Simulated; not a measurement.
# How the conductance of TaC/SiC/TaC changes with thickness, part 3 of 7

Aim: the conductance of TaC/SiC/TaC junctions as the barrier thickens. Both electrodes are TaC rock salt(111); the barrier is SiC zinc blende(111) (whole bilayers). In the first transport cell, after relaxation, the nearest pair of electrode and barrier is C–C at 3.03 Å, at a slant, too long for a bond, at the lower face and C–Si at 1.86 Å, along the normal, at the upper one. A gap without bonds adds to the barrier. All share a net of side 3.168 Å, which strains the lower electrode by +0.0 % and the barrier by +2.3 %, against typed lattice constants near PBE's. The first steps treat the bulk electrodes alone.

PBE DFT, plane waves, PAW files (the session's first sound run).

So far. Step 3 (Relaxing the interfaces): The largest force component on a free atom ends at 0.029 eV/Å. At one or more of this run's solves the program warned of density in the dipole ramp over its bound, where dipole, forces and levels can be off.

## 4. T(E) of the junction

This step: PBE DFT, plane waves, PAW files; ballistic transmission by layer matching between semi-infinite leads.

System of this step: TaC/SiC/TaC. The cell holds 36 atoms: 19 C, 14 Ta and 3 Si. Its edges and angles: a = 3.168 Å, b = 3.168 Å, c = 59.398 Å, α = 90.0°, β = 90.0°, γ = 120.0°. Regions: left electrode, 15 atoms (8 C and 7 Ta); barrier, 6 atoms (3 C and 3 Si); right electrode, 15 atoms (8 C and 7 Ta). Vacuum lies along c.

The relaxed core is set between ideal electrode layers (this cell holds 6 atomic planes between the electrodes; where that differs from the relaxed slab, whole periods were copied in or cut out without a new relaxation), which the solver continues as semi-infinite leads. A wide energy window on a coarse mesh (12×12) shows where the Fermi level lies against the barrier's bands; the projected density of states shows how far the metals' states reach in.

The input, input.yaml:

```yaml
crystal:
  lattice:
    - [3.168, 0.0, 0.0]
    - [-1.584, 2.7435684792, 0.0]
    - [0.0, 0.0, 59.3984300165]
  atoms:
    - { symbol: C, position: [0.66666667, 0.33333333, 0.1178482327] }
    - { symbol: Ta, position: [0.0, 0.0, 0.139583573] }
    - { symbol: C, position: [0.33333333, 0.66666667, 0.1613189134] }
    - { symbol: Ta, position: [0.66666667, 0.33333333, 0.1830542537] }
    - { symbol: C, position: [0.0, 0.0, 0.204789594] }
    - { symbol: Ta, position: [0.33333333, 0.66666667, 0.2265249344] }
    - { symbol: C, position: [0.66666667, 0.33333333, 0.2482602747] }
    - { symbol: Ta, position: [0.0, 0.0, 0.2699956151] }
    - { symbol: C, position: [0.33333333, 0.66666667, 0.2917309554] }
    - { symbol: Ta, position: [0.66666667, 0.33333333, 0.3134662958] }
    - { symbol: C, position: [0.0, 0.0, 0.3352016361] }
    - { symbol: Ta, position: [0.33333333, 0.66666667, 0.3569369765] }
    - { symbol: C, position: [0.66666667, 0.33333333, 0.3786723168] }
    - { symbol: Ta, position: [0.0, 0.0, 0.4004076572] }
    - { symbol: C, position: [0.33333333, 0.66666667, 0.4171340777] }
    - { symbol: C, position: [0.66666667, 0.33333333, 0.4577437762] }
    - { symbol: Si, position: [0.0, 0.0, 0.4635586213] }
    - { symbol: C, position: [0.0, 0.0, 0.4967725611] }
    - { symbol: Si, position: [0.33333333, 0.66666667, 0.5069254088] }
    - { symbol: C, position: [0.33333333, 0.66666667, 0.5388653505] }
    - { symbol: Si, position: [0.66666667, 0.33333333, 0.5493889706] }
    - { symbol: C, position: [0.66666667, 0.33333333, 0.5806466547] }
    - { symbol: Ta, position: [0.0, 0.0, 0.5995923428] }
    - { symbol: C, position: [0.33333333, 0.66666667, 0.6213276832] }
    - { symbol: Ta, position: [0.66666667, 0.33333333, 0.6430630235] }
    - { symbol: C, position: [0.0, 0.0, 0.6647983639] }
    - { symbol: Ta, position: [0.33333333, 0.66666667, 0.6865337042] }
    - { symbol: C, position: [0.66666667, 0.33333333, 0.7082690446] }
    - { symbol: Ta, position: [0.0, 0.0, 0.7300043849] }
    - { symbol: C, position: [0.33333333, 0.66666667, 0.7517397253] }
    - { symbol: Ta, position: [0.66666667, 0.33333333, 0.7734750656] }
    - { symbol: C, position: [0.0, 0.0, 0.795210406] }
    - { symbol: Ta, position: [0.33333333, 0.66666667, 0.8169457463] }
    - { symbol: C, position: [0.66666667, 0.33333333, 0.8386810866] }
    - { symbol: Ta, position: [0.0, 0.0, 0.860416427] }
    - { symbol: C, position: [0.33333333, 0.66666667, 0.8821517673] }
kpoints:
  mp_grid: { grid: [12, 12, 1] }
scf:
  occupations: { method: fermi_dirac, width: 0.1 }
  max_iter: 150
hamiltonian:
  xc: pbe
output:
  transmission:
    kmesh: [12, 12]
    e_range: [-3, 3]
    de: 0.1
    leads: [[6, 8], [28, 30]]
  dos: { projected: true, e_range: [-6, 5], de: 0.05 }
  write_potential: true
  write_density: true
  volumetric_format: npy
  elf: true
```

The run is started by

```bash
$ dft run input.yaml --threads 4 --pin off --max-ram 12288MiB --backend cpu --events-out ev --progress --plain --runs-dir out
```

Numbers of over 12 decimals in the logs are rounded to 6 here.

What it wrote:

```text
[...]
Crystal: 36 atoms, lattice volume = 516.269 Å³
Basis set: ecut = 420 eV, 10027 PW (Γ)
Bands: 171, of which v1, the nominal top of the filled ones, is band 135 counted from 1 (134 counted from 0)
Symmetry: 6 space group operations
[...]
k-points: 19 of 144 (time reversal used)
[...]
SCF iter   1: F=—  HF=-145732.727528 eV  |F-HF|=—  |Δ(HF+E_count)|=         —  Δρ=1.31e-2  dr2=3.05e1  ethr=1.77e-3  ⟨swp⟩=7.2  Hψ=15134  notcnv=0  defer=41
[...]
SCF iter   9: F=-145732.285777 eV  HF=-145732.285777 eV  |F-HF|=3.70e-8  |Δ(HF+E_count)|=   2.59e-8  Δρ=1.54e-6  dr2=4.37e-8  ethr=3.70e-11  ⟨swp⟩=13.4  Hψ=11376  notcnv=0
SCF 1 converged in 9 iterations: F = -145732.285777 eV  dr2 = 4.37e-8
[...]
transmission: 107 of 1045 steps passed
transmission: 209 of 1045 steps passed
[...]
transmission: 1045 of 1045 steps passed
WARN: The output density's exchange-correlation potential varies sharply where the density is thin. Do not read a vacuum level from v_tot or v_xc, or from such a field of the output density. On a cell that repeats whose density bears no net charge and no dipole along the vacuum's axis use v_es (v_loc + v_h of the components); under efield.dipole_correction with no amplitude use v_es + v_field, which holds any externa [...]
SCF converged after 9 iterations
Free energy (F): -145732.285777 eV
[...]
Internal energy: -145731.854560 eV  (E = F + TS)
E sigma→0 (E₀):  -145732.070168 eV
Entropy (-TS):   -0.431216 eV (-11.978 meV/atom)
Fermi energy:    11.625780 eV
[...]
--- Band table (eV; the first three rows and the last of 19) ---
  k-point 0: bands = [... 131 lower, 11.2742, 11.2977, 11.2977, 11.3831, 11.6619, 11.7843, 11.7843, 11.8021, ... 32 higher]
  k-point 1: bands = [... 131 lower, 11.2879, 11.3274, 11.4204, 11.5595, 11.7599, 11.8774, 11.9966, 12.0391, ... 32 higher]
  k-point 2: bands = [... 131 lower, 10.9216, 11.0466, 11.3826, 11.3970, 11.4440, 11.6933, 11.9457, 12.0058, ... 32 higher]
  k-point 18: bands = [... 131 lower, 11.4636, 12.4333, 12.4423, 12.4476, 12.4573, 12.4690, 12.4696, 12.9616, ... 32 higher]
--- Transmission ---
  basis      : 85 plane waves across, 55 finite elements along
  points     : 19, standing for a mesh of 12 x 12
  energies   : 61 from -3.000000 to 3.000000 eV about the Fermi level, 0.100000 eV apart; the leads are filled to 0.000000 eV, and channels, transmission and decay are at 0.000000 eV
  crystal 0  : Ta1C1, at the sites [6, 8], period 2.5821 Å, over 18.07 Å; its Hamiltonian steps by up to 80.6 meV: too much for a lead, lay more layers or, if its atoms are ordered, name the step of that order
    offset         : up to 0.0000 Å between an atom of the period and one for which it stands
    channels       : 1.208333e0 a spin
    conductance    : none, the energies end too early or step too widely for 300 K: set another output.transmission.e_range or a lower de, or, where they end at an eighth of basis.ecutwfc, a higher one
    slowest decay  : 0.2721 /Å at (0.3333, 0.3333)
  crystal 1  : C1Ta1, at the sites [28, 30], period 2.5821 Å, over 18.07 Å; its Hamiltonian steps by up to 82.1 meV: too much for a lead, lay more layers or, if its atoms are ordered, name the step of that order
[...]
channels       : 1.208333e0 a spin
[...]
slowest decay  : 0.2738 /Å at (0.3333, 0.3333)
  junction   : crystal 0 to crystal 1, 15.92 to 43.48 Å
    transmission   : 1.268975e-1 a spin
[...]
```

The job ended after 2.3 min (4 threads of Arm Neoverse V2, shared host; peak memory 3 GiB; 9 min of CPU time).

The column dr2 measures how far the density is from self-consistency, as an energy; F and HF (Harris–Foulkes) agree once it is small.

Numbers from this step:

| Item | Value |
| --- | --- |
| free energy | -145732.2858 eV |
| Fermi energy | 11.63 eV |
| level to which the leads are filled | 0 eV from the Fermi level |
| transmission at the Fermi level (a spin, zone mean) | 0.1269 |
| channels of the lower lead | 1.208 |
| channels of the upper lead | 1.208 |
| potential step in the lower lead | 80.6 meV |
| potential step in the upper lead | 82.1 meV |

One spin. Table of transmission, zone mean by energy, zero at the Fermi level:

energy (eV), transmission, zone mean and a bar:
```
    -3.00      0.186 #############################
    -2.80      0.191 ##############################
    -2.70      0.162 #########################
    -2.50      0.187 #############################
    -2.40      0.112 #################
    -2.20      0.070 ###########
    -2.00      0.049 #######
    -1.90      0.140 ######################
    -1.70      0.073 ###########
    -1.50      0.067 ##########
    -1.40      0.076 ############
    -1.20      0.184 #############################
    -1.10      0.119 ###################
    -0.90      0.140 ######################
    -0.70      0.031 #####
    -0.60      0.029 ####
    -0.40      0.059 #########
    -0.20      0.103 ################
    -0.10      0.123 ###################
     0.00      0.127 ####################
     0.10      0.137 ######################
     0.20      0.137 #####################
     0.40      0.185 #############################
     0.60      0.048 #######
     0.70      0.032 #####
     0.90      0.017 ##
     1.10      0.011 #
     1.20      0.009 #
     1.40      0.005 
     1.50      0.004 
     1.70      0.002 
     1.90      0.002 
     2.00      0.004 
     2.20      0.005 
     2.40      0.058 #########
     2.50      0.042 ######
     2.70      0.023 ###
     2.80      0.098 ###############
     3.00      0.075 ############
```

One spin. The open channels, zone mean by energy, zero at the Fermi level:

```
energy (eV)  lower lead  upper lead
      -3.00       0.833       0.833
      -2.80       0.792       0.792
      -2.60       0.625       0.625
      -2.40       0.417       0.417
      -2.20       0.333       0.417
      -2.00       0.292       0.292
      -1.80       0.458       0.458
      -1.60       0.583       0.583
      -1.30       0.861       0.778
      -1.10       0.938       0.938
      -0.90       0.938       0.938
      -0.70        1.05        1.05
      -0.50        1.17        1.17
      -0.30        1.17        1.17
      -0.10        1.21        1.21
       0.00        1.21        1.21
       0.10        1.38        1.38
       0.30        1.46        1.42
       0.50        1.33        1.33
       0.70        1.56        1.56
       0.90        1.68        1.68
       1.10        1.85        1.85
       1.30        1.97        1.97
       1.60        1.81        1.81
       1.80        1.97        1.97
       2.00        2.26        2.26
       2.20        2.39        2.39
       2.40        2.43        2.51
       2.60        2.37        2.37
       2.80        2.35        2.35
       3.00        2.15        2.19
```

Transmission over k1 and k2. At 0.0000 eV from the Fermi level.

Values, 12 rows by 12 columns:
```
0.207 0.226 0.191 0.026 0.026 0.191 0.226 0.207 0.013 0.016 0.016 0.013
0.015 0.191 0.313 0.140 0.000 0.140 0.313 0.191 0.015 0.016 0.000 0.016
0.170 0.026 0.140 0.150 0.003 0.003 0.150 0.140 0.026 0.170 0.016 0.016
0.015 0.026 0.000 0.003 0.042 0.000 0.042 0.003 0.000 0.026 0.015 0.013
0.207 0.191 0.140 0.003 0.000 0.686 0.686 0.000 0.003 0.140 0.191 0.207
0.250 0.226 0.313 0.150 0.042 0.686 0.750 0.686 0.042 0.150 0.313 0.226
0.207 0.207 0.191 0.140 0.003 0.000 0.686 0.686 0.000 0.003 0.140 0.191
0.015 0.013 0.015 0.026 0.000 0.003 0.042 0.000 0.042 0.003 0.000 0.026
0.170 0.016 0.016 0.170 0.026 0.140 0.150 0.003 0.003 0.150 0.140 0.026
0.015 0.016 0.000 0.016 0.015 0.191 0.313 0.140 0.000 0.140 0.313 0.191
0.207 0.013 0.016 0.016 0.013 0.207 0.226 0.191 0.026 0.026 0.191 0.226
0.250 0.207 0.015 0.170 0.015 0.207 0.250 0.207 0.015 0.170 0.015 0.207
```
Columns: k1 (b1) from -0.5 to 0.417; rows upwards: k2 (b2) from -0.5 to 0.417.

Open channels of the lower lead over k1 and k2. At 0.0000 eV from the Fermi level.

Ten even steps from '_' (0.00) to '@' (3.00):
```
------****--------------
--------------------__--
****------------****----
--**----**--**----**----
----------****----------
--------****@@****------
------------****--------
------**----**--**----**
**----****------------**
----__------------------
----------------****----
------**----------**----
```
Columns: k1 (b1) from -0.5 to 0.417; rows upwards: k2 (b2) from -0.5 to 0.417.

Projected DOS an atom over height of the atomic layer and energy from the Fermi level. Layers: C Ta C Ta C Ta C Ta C Ta C Ta C Ta C SiC C Si C Si C Ta C Ta C Ta C Ta C Ta C Ta C Ta C; projections on atoms miss part of the total, and the computed bands can run out at the top of the range; a column is the mean of 3 neighbouring layers, the last of those left over.

Values in states/eV, 22 rows by 12 columns, each cell a mean:
```
0.58 1.11 0.60 0.95 0.52 0.10 0.10 0.87 0.64 1.02 0.64 0.68
0.43 0.80 0.54 0.82 0.31 0.08 0.09 0.87 0.58 0.79 0.55 0.58
0.37 0.63 0.57 0.70 0.27 0.06 0.08 0.66 0.45 0.75 0.38 0.45
0.30 0.56 0.35 0.60 0.22 0.02 0.05 0.51 0.33 0.57 0.33 0.34
0.31 0.53 0.31 0.52 0.20 0.03 0.06 0.47 0.37 0.55 0.37 0.41
0.29 0.48 0.34 0.46 0.20 0.09 0.07 0.35 0.35 0.43 0.32 0.33
0.33 0.36 0.27 0.31 0.26 0.31 0.11 0.34 0.26 0.36 0.28 0.40
0.73 0.35 0.29 0.33 0.32 0.30 0.14 0.33 0.31 0.42 0.33 0.96
0.72 0.34 0.23 0.31 0.76 0.09 0.14 0.21 0.23 0.30 0.24 0.98
0.59 0.26 0.25 0.32 1.05 0.22 0.60 0.37 0.23 0.28 0.20 0.75
0.57 0.25 0.20 0.29 0.59 0.25 0.57 0.35 0.21 0.23 0.21 0.83
0.32 0.12 0.12 0.10 0.13 0.34 0.36 0.18 0.14 0.14 0.11 0.45
0.32 0.15 0.18 0.14 0.20 0.63 0.63 0.26 0.16 0.14 0.15 0.42
0.64 0.23 0.25 0.19 0.26 0.45 0.56 0.25 0.21 0.21 0.25 0.87
0.34 0.21 0.19 0.26 0.54 0.55 0.77 0.36 0.24 0.19 0.21 0.40
0.27 0.29 0.29 0.30 0.42 0.52 0.56 0.39 0.34 0.29 0.30 0.24
0.58 0.50 0.49 0.47 0.63 0.44 0.39 0.57 0.47 0.51 0.60 0.47
0.84 0.77 0.70 0.87 1.05 0.44 0.44 0.96 0.65 0.68 1.01 0.51
0.70 1.40 1.22 1.46 0.72 0.39 0.36 1.31 1.38 1.33 1.40 0.34
0.41 1.42 1.86 1.34 0.48 0.42 0.41 0.90 1.67 1.69 1.27 0.22
0.34 0.46 0.37 0.38 0.27 0.26 0.26 0.44 0.41 0.36 0.50 0.16
0.18 0.31 0.28 0.33 0.18 0.17 0.16 0.31 0.31 0.27 0.37 0.10
```
Columns: height of the atomic layer (Å) from 8.29 to 51.8 (not evenly spaced); rows upwards: energy from the Fermi level (eV) from -6 to 2.95.

ELF in the ca plane at fractional y = 0.000, with atoms of Ta and C and Si within 0.2 Å of it. It is the smooth field of the valence electrons, not physical close to the nuclei.

Ten even steps from '0' (0.02) to '9' (0.92), each cell a mean:
```
85377421213745721101332238963574000000001116
68874212332466323201477545678984112343112322
25531112564112467411588742257863236887324664
12211322576324787511477631013433458998435677
13321222576223687411478741135653357998434676
47752112452233245311588743468974124665213542
87786312222777521101454337877884100121001214
83168521114713730101212349950364000000000016
```
Columns run along c (16.0 Å, from fractional 0.33 to 0.60 of the cell), rows up along a (3.2 Å). Atoms in or near the plane, at fractional coordinates: C at (0.34, 0.00), Ta at (0.40, 0.00), Si at (0.46, 0.00), C at (0.50, 0.00).

Valence density in the ca plane at fractional y = 0.000, with atoms of Ta and C and Si within 0.2 Å of it. It is the smooth field of the valence electrons, not physical close to the nuclei.

Values in e/Å³, 5 rows by 16 columns, each cell a mean:
```
1.2 0.8 0.2 0.4 3.5 1.4 0.1 0.2 0.3 0.6 1.3 0.3 0.1 0.1 0.1 0.7
0.4 0.4 0.4 0.4 0.6 0.5 0.1 0.2 0.4 0.2 0.5 0.2 0.3 0.4 0.2 0.4
0.3 0.4 0.6 0.5 0.3 0.4 0.2 0.3 0.4 0.1 0.3 0.2 0.5 0.6 0.2 0.4
0.6 0.5 0.3 0.4 1.3 0.6 0.1 0.2 0.4 0.3 0.7 0.3 0.2 0.3 0.1 0.4
1.4 0.9 0.2 0.5 3.9 1.7 0.1 0.2 0.2 0.8 1.5 0.3 0.1 0.1 0.1 0.9
```
Columns run along c (16.0 Å, from fractional 0.33 to 0.60 of the cell), rows up along a (3.2 Å). Atoms in or near the plane, at fractional coordinates: C at (0.34, 0.00), Ta at (0.40, 0.00), Si at (0.46, 0.00), C at (0.50, 0.00).

Electrostatic potential energy in the ca plane at fractional y = 0.000, with atoms of Ta and C and Si within 0.2 Å of it. With pseudopotentials it is smooth inside the atoms' cores, unlike the true potential.

Ten even steps from '0' (-46 eV) to '9' (18 eV), each cell a mean:
```
99999999999999999998620015889888401688888730
99999999999999999999753357888888767888888863
99999999999999999999887778887767888776788887
99999999999999999999998888887656888765678888
99999999999999999999988888887667888766688888
99999999999999999999875568888778888877888875
99999999999999999998741136888888634788888741
99999999999999999998610015889987200588998620
```
Columns run along c (16.0 Å, from fractional 0.00 to 0.27 of the cell; values clipped at the 3rd and 97th percentile), rows up along a (3.2 Å). Atoms in or near the plane, at fractional coordinates: Ta at (0.14, 0.00), C at (0.20, 0.00).

At the Fermi level the transmission is 0.13, as a zone mean for one spin on this coarse mesh. At the Fermi level the layers of this cell's barrier hold from 0.036 to 0.78 states an eV and atom. In the worse lead the potential repeats within 82 meV, which the program flags as too much for a lead, so G carries that doubt.

(Part 3 of 7 ends here.)

[Logs are printed without paths, hosts, clocks, repeated set-up lines and the standing remarks that a program may print on its own settings, such as how far it seeks lower states.]

[Hosts, paths, dates, database ids (printed as entryN), source tags and the programs' standing remarks are cut or masked in the printed files.]
